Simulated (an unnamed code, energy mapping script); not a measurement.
# CrSe2 in the CdI2 structure: exchange couplings from total energies, part 3 of 3

Aim: the exchange couplings of CrSe2 in the CdI2 structure from the energies of a few collinear orders, and the ordering temperature that they give.

PBEsol with U = 2.45 eV on Cr d, ortho-atomic projectors; plane waves, U on orthogonalised atomic orbitals unless named otherwise, collinear spin, no spin–orbit coupling.

So far. Step 9 (Order 6: compensated +−, cell C of 6 atoms): The run ends antiferromagnetic, 85.17 meV a magnetic atom above the parallel order of its cell (energies taken at zero occupation width, not the printed F). Step 10 (Parallel start in cell D (9 atoms)): The run ends ferromagnetic. For each magnetic atom its energy differs from the parallel run of the first cell by -0.45 meV, an error that one common reference would have brought in.

## Step 11: Run 8 (uncompensated ++−; cell D, 9 atoms)

This order reverses 4 of the 6 neighbours at 3.60 Å, 0 of the 2 neighbours at 5.42 Å and 0 of the 6 neighbours at 6.23 Å, counted for an average magnetic atom.

input.yaml

```yaml
crystal:
  lattice:
    - [0.0, 0.0, -5.418453602]
    - [0.0, 6.228451182, 0.0]
    - [5.393996949, -3.114225591, 0.0]
  atoms:
    - { symbol: Cr, position: [0.0, 0.0, 0.0], spin: 3.0 }
    - { symbol: Cr, position: [0.0, 0.333333333, 0.666666667], spin: 3.0 }
    - { symbol: Cr, position: [0.0, 0.666666667, 0.333333333], spin: -3.0 }
    - { symbol: Se, position: [0.734689805, 0.333333333, 0.0] }
    - { symbol: Se, position: [0.734689805, 0.666666667, 0.666666666] }
    - { symbol: Se, position: [0.734689805, 0.0, 0.333333333] }
    - { symbol: Se, position: [0.265310195, 0.333333333, 0.333333334] }
    - { symbol: Se, position: [0.265310195, 0.666666667, 0.0] }
    - { symbol: Se, position: [0.265310195, 0.0, 0.666666667] }
magnetization:
  spin_polarized: true
kpoints:
  mp_grid: { grid: [7, 7, 7] }
hamiltonian:
  xc: pbesol
  hubbard:
    sites:
      - { species: Cr, l: d, u_eff: 2.45 }
      - { site: 0, l: d, u_eff: 2.45, starting_ns: [{ spin: up, occupation_matrix: cr1_major }, { spin: down, occupation_matrix: cr1_minor }] }
      - { site: 1, l: d, u_eff: 2.45, starting_ns: [{ spin: up, occupation_matrix: cr1_major }, { spin: down, occupation_matrix: cr1_minor }] }
      - { site: 2, l: d, u_eff: 2.45, starting_ns: [{ spin: up, occupation_matrix: cr1_minor }, { spin: down, occupation_matrix: cr1_major }] }
    projectors: ortho-atomic
    occupation_matrices:
      cr1_major:
        matrix:
          - [0.958, 0.0, 0.0, 0.0, 0.0]
          - [0.0, 0.703, 0.0, 0.0, -0.167]
          - [0.0, 0.0, 0.703, -0.167, 0.0]
          - [0.0, 0.0, -0.167, 0.845, 0.0]
          - [0.0, -0.167, 0.0, 0.0, 0.845]
      cr1_minor:
        matrix:
          - [0.072, 0.0, 0.0, 0.0, 0.0]
          - [0.0, 0.216, 0.0, 0.0, 0.1]
          - [0.0, 0.0, 0.216, 0.1, 0.0]
          - [0.0, 0.0, 0.1, 0.147, 0.0]
          - [0.0, 0.1, 0.0, 0.0, 0.147]
scf:
  occupations: { method: fermi_dirac, width: 0.03 }
output:
  eigenvalues: true
```

Run with:

```console
> dft run input.yaml --threads 4 --pin off --max-ram 8192MiB --backend cpu --events-out ev --progress --plain --runs-dir out
```

Numbers of over 12 decimals in the logs are rounded to 6 here.

Log:

```text
[...]
Crystal: 9 atoms, lattice volume = 182.040 Å³
Basis set: ecut = 420 eV, 3535 PW (Γ)
Bands: 89, of which v1, the nominal top of the filled ones, is band 69 counted from 1 (68 counted from 0)
Symmetry: 12 space group operations
[...]
k-points: 44 of 343
[...]
Starting moments: Σ|m| = 9 μB on 3 of 9 sites
[...]
k-point 1 ↑: bands = [... 65 lower, 8.5077, 8.6571, 9.3632, 9.4921, 10.0930, 10.3716, 11.0636, 11.0848, ... 16 higher]
  k-point 2 ↑: bands = [... 65 lower, 8.4733, 8.6752, 9.0989, 9.4445, 9.4921, 9.9562, 10.8228, 11.1742, ... 16 higher]
  k-point 43 ↓: bands = [... 65 lower, 8.9707, 9.2300, 9.2999, 9.7961, 11.5600, 11.8513, 12.6152, 12.8886, ... 16 higher]
Occupation matrices written to <dir>
[key lines of the parts left out:]
SCF converged after 16 iterations
Magnetization: 2.5793 μB (70.2897 up, 67.7103 down)
Free energy (F): -42591.051908 eV
Fermi energy:    9.791141 eV
```

Run time: 39 s. Hardware: 4 threads of Arm Neoverse V1, shared host; peak memory 1.5 GiB; 2.5 min of CPU time.

The run ends ferrimagnetic, 83.58 meV a magnetic atom above the parallel order of its cell (energies taken at zero occupation width, not the printed F).

## Step 12: The fit

Each energy difference is a sum of couplings weighted by the pairs that the order reverses. A few near shells are fitted to the differences by least squares. Energies are those extrapolated to zero occupation width, not the free energies F.

The orders that converged (zero: parallel moments in the same cell):

| order | atoms | energy (meV a magnetic atom) | moments (μB) | moments kept as typed | opposed neighbours at 3.60, 5.42, 6.23 Å |
| --- | --- | --- | --- | --- | --- |
| parallel in cell A | 6 | 0.00 | 2.91 | yes | 0, 0, 0 |
| compensated +− in cell A | 6 | 74.35 | 2.88 | yes | 4, 0, 4 |
| parallel in cell B | 6 | 0.00 | 2.92 | yes | 0, 0, 0 |
| compensated +− in cell B | 6 | -13.20 | 2.99 | yes | 0, 2, 0 |
| parallel in cell C | 6 | 0.00 | 2.91 | yes | 0, 0, 0 |
| compensated +− in cell C | 6 | 85.17 | 2.87 | yes | 4, 2, 4 |
| parallel in cell D | 9 | 0.00 | 2.91 | yes | 0, 0, 0 |
| uncompensated ++− in cell D | 9 | 83.58 | 2.83 to 2.88 | yes | 4, 0, 0 |

Couplings from the energies, with E = −Σ J e·e over ordered pairs:

| pair | distance (Å) | neighbours | J (meV) |
| --- | --- | --- | --- |
| Cr–Cr | 3.60 | 6 | 10.4 |
| Cr–Cr | 5.42 | 2 | -1.30 |
| Cr–Cr | 6.23 | 6 | -0.153 |

These orders cannot tell some unfitted shells from fitted ones: the value at 3.60 Å holds J(3.60) + J(7.19) + 2 J(9.00), the value at 5.42 Å holds J(5.42) + 6 J(9.00) and the value at 6.23 Å holds J(6.23) − J(7.19) − 2 J(9.00); other unfitted shells add to the values wholly or in part.

Adding the shell at 6.50 Å gives 12, 1.2, -1.2 and -0.75 meV and a mean-field temperature of 552 K, an exact solve that tests nothing.

In mean field these couplings order at 498 K, at q = (0.00, 0.00, 0.50) in fractions of the conventional cell's reciprocal vectors, and give a Curie–Weiss temperature of 458 K.

## Step 13: Ordering temperature by Monte Carlo

Mean field ignores fluctuations and overstates the ordering temperature, so the model is also sampled. The heat capacity peaks where order sets in.

Classical unit spins with these couplings on 12×12×4 copies of a cell that holds the lowest order (1152 spins), heat-bath sweeps, cooled from random directions, 897 sweeps to settle and 2691 measured at each temperature, averaged over 4 runs.

| T (K) | order along the lowest pattern | net moment | heat capacity (k_B a spin) |
| --- | --- | --- | --- |
| 59.8 | 0.93 | 0.03 | 1.03 |
| 102 | 0.87 | 0.04 | 1.03 |
| 166 | 0.78 | 0.04 | 1.20 |
| 208 | 0.71 | 0.05 | 1.28 |
| 251 | 0.61 | 0.06 | 1.49 |
| 314 | 0.33 | 0.07 | 2.19 |
| 357 | 0.14 | 0.07 | 1.27 |
| 399 | 0.09 | 0.06 | 0.86 |
| 442 | 0.07 | 0.06 | 0.61 |
| 505 | 0.06 | 0.05 | 0.44 |
| 548 | 0.05 | 0.05 | 0.36 |

The smoothed heat capacity peaks at 307 K.

## Step 14: Summary of results

```
lowest order tried                                              : compensated +− in cell B
largest fitted value (a combination of shells), Cr–Cr at 3.60 Å : 10.4 meV
ordering temperature, mean field                                : 498 K
heat-capacity peak, Monte Carlo                                 : 307 K
```

**Reading.** Of the orders tried, CrSe2 in the CdI2 structure prefers the order “compensated +− in cell B” under PBEsol+U (2.45 eV), with 0 of 6 neighbours at 3.60 Å, 2 of 2 neighbours at 5.42 Å and 0 of 6 neighbours at 6.23 Å opposed, and the heat capacity of the fitted model peaks near 307 K (Monte Carlo, classical spins). The largest fitted value is 10 meV, at 3.60 Å. It is a combination of shells that these orders cannot split, so neither its size nor its sign can be laid on that pair alone. The orders also reverse pairs at 6.50 and 7.19 Å, which are not fitted, so the fitted values hold their part too. With 4 differences for 3 couplings the fit misses by 8.0 meV at most, which is not small: farther shells, terms beyond the Heisenberg form or the mesh can cause that. In the fitted orders moments change by up to 3.0 % against the parallel run of the same cell, so their size stays put. Every order is gapless on its mesh at this level. In a metal exchange reaches farther, and a short model of fixed moments is less apt; where the compound is in fact an insulator, these couplings come from a wrongly metallic state. Monte Carlo puts the peak at 0.62 of the mean-field temperature, since mean field leaves out fluctuations. In tests on simple cubic and body-centred models such peaks lay 5 to 6 % under the bulk value. The cell was built from a prototype and relaxed; a distortion that needs a larger cell, or another structure that the compound may prefer, is not captured.

[Logs and program files are shortened in this print: banners, set-up blocks, solver, clock and traceback lines can be left out without a mark of their own.]

[Logs are printed without paths, hosts, clocks, repeated set-up lines and the standing remarks that a program may print on its own settings, such as how far it seeks lower states.]

[Hosts, paths, dates, database ids (printed as entryN), source tags and the programs' standing remarks are cut or masked in the printed files.]

[Where a cell is said to come from a database of computed structures, the database is the Materials Project.]
